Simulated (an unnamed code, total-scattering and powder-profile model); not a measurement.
# Reading a pair distribution function

The sample is crystalline HAuS2. G(r) = 4πr[ρ(r) − ρ₀] is calculated in real space: each pair gives a Gaussian of variance (Ui + Uj)(1 − δ₂/r² + Qbroad²r²) and weight bi bj/⟨b⟩², damped by exp(−(Qdamp r)²/2) and cut at Qmax. Settings: X-ray weights (bi = Z), Uiso Au 0.0052, S 0.0084, H 0.0135 Å², Qmax 27 Å⁻¹, Qdamp 0.02 Å⁻¹, Qbroad 0.02 Å⁻¹, δ₂ 0 Å², r up to 20.0 Å.

r in Å, G in Å⁻²: 0.90 -0.5, 1.00 -0.6, 1.10 -0.6, 1.20 -0.7, 1.30 -0.7, 1.40 -0.8, 1.50 -0.8, 1.60 -0.9, 1.70 -1.0, 1.80 -1.0, 1.90 -1.1, 2.00 -1.1, 2.10 -0.9, 2.20 0.3, 2.30 2.5, 2.40 3.1, 2.50 1.1, 2.60 -0.8, 2.70 -1.5, 2.80 -1.6, 2.90 -1.6, 3.00 -1.5, 3.10 -1.4, 3.20 -1.4, 3.30 -1.3, 3.40 0.0, 3.50 2.3, 3.60 2.0, 3.70 -0.6, 3.80 -1.8, 3.90 -1.8, 4.00 -1.5, 4.10 -0.9, 4.20 -0.8, 4.30 -0.5, 4.40 0.1, 4.50 -0.1, 4.60 -1.4, 4.70 -2.1, 4.80 -2.1, 4.90 -0.5, 5.00 3.7, 5.10 6.5, 5.20 4.2, 5.30 0.8, 5.40 0.2, 5.50 0.8, 5.60 0.1, 5.70 -1.2, 5.80 -2.2, 5.90 -2.8, 6.00 -2.8, 6.10 -1.2, 6.20 1.9, 6.30 3.0, 6.40 0.2, 6.50 -2.0, 6.60 -0.6, 6.70 2.0, 6.80 3.9, 6.90 3.4, 7.00 2.8, 7.10 3.7, 7.20 1.8, 7.30 -1.8, 7.40 -3.2, 7.50 -1.9, 7.60 0.1, 7.70 -0.6, 7.80 -2.4, 7.90 -2.7, 8.00 -2.1, 8.10 -1.6, 8.20 -1.5, 8.30 -1.6, 8.40 -0.5, 8.50 0.9, 8.60 1.0, 8.70 1.5, 8.80 2.4, 8.90 1.9, 9.00 2.4, 9.10 3.0, 9.20 0.9, 9.30 -1.6, 9.40 -2.0, 9.50 -2.1, 9.60 -3.1, 9.70 -3.8, 9.80 -3.9, 9.90 -3.0, 10.00 0.3, 10.10 3.0, 10.20 2.0, 10.30 0.4, 10.40 -0.2, 10.50 -0.6, 10.60 -0.6, 10.70 -1.3, 10.80 -0.9, 10.90 2.3, 11.00 4.8, 11.10 3.4, 11.20 -0.4, 11.30 -2.2, 11.40 -2.0, 11.50 -1.1, 11.60 0.0, 11.70 2.9, 11.80 7.4

Q: Which pairs make the first peaks, at what distances and how many?

| maximum (Å) | G (Å⁻²) | heaviest pairs near it |
| --- | --- | --- |
| 2.37 | 3.3 | Au–S 2.372 Å, 4 per Au on average |
| 3.54 | 2.6 | Au–Au 3.545 Å, 2 per Au on average |

Weights bi bj/⟨b⟩² an atom pair: Au–Au 7.96, Au–S 1.61, Au–H 0.10, S–S 0.33, S–H 0.02, H–H 0.00.

Further pairs under 3.3 Å, not among the heaviest above: S–H 1.661 Å, 1 per S; Au–H 3.146 Å, 4 per Au; S–S 3.153 Å, 1 per S.

Below the shortest distance G follows −4πρ₀r with ρ₀ = 0.0459 Å⁻³, a slope of -0.577 Å⁻³. The cut at Qmax adds ripples of period 2π/Qmax = 0.23 Å.

The structure:

Space group C2/m (no. 12), a = 9.5037 Å, b = 3.5450 Å, c = 5.1988 Å, β = 96.24°.

| site | atom | x | y | z |
| --- | --- | --- | --- | --- |
| 2b | Au | 0 | 1/2 | 0 |
| 4i | S | 0.1021 | 0 | 0.2601 |
| 2c | H | 0 | 0 | 1/2 |

The structure is made up (other elements in a known structure type) and was relaxed with DFT (PBE) in that symmetry; it need not be stable.

Run time: 20 s on 4 threads of Intel Xeon Platinum 8559C (Emerald Rapids), shared host (unnamed code, cell relaxation, PBE, HAuS2, 4 atoms, k-mesh 8×8×5, cutoff 420 eV).

[A formula made up here can match a known compound.]
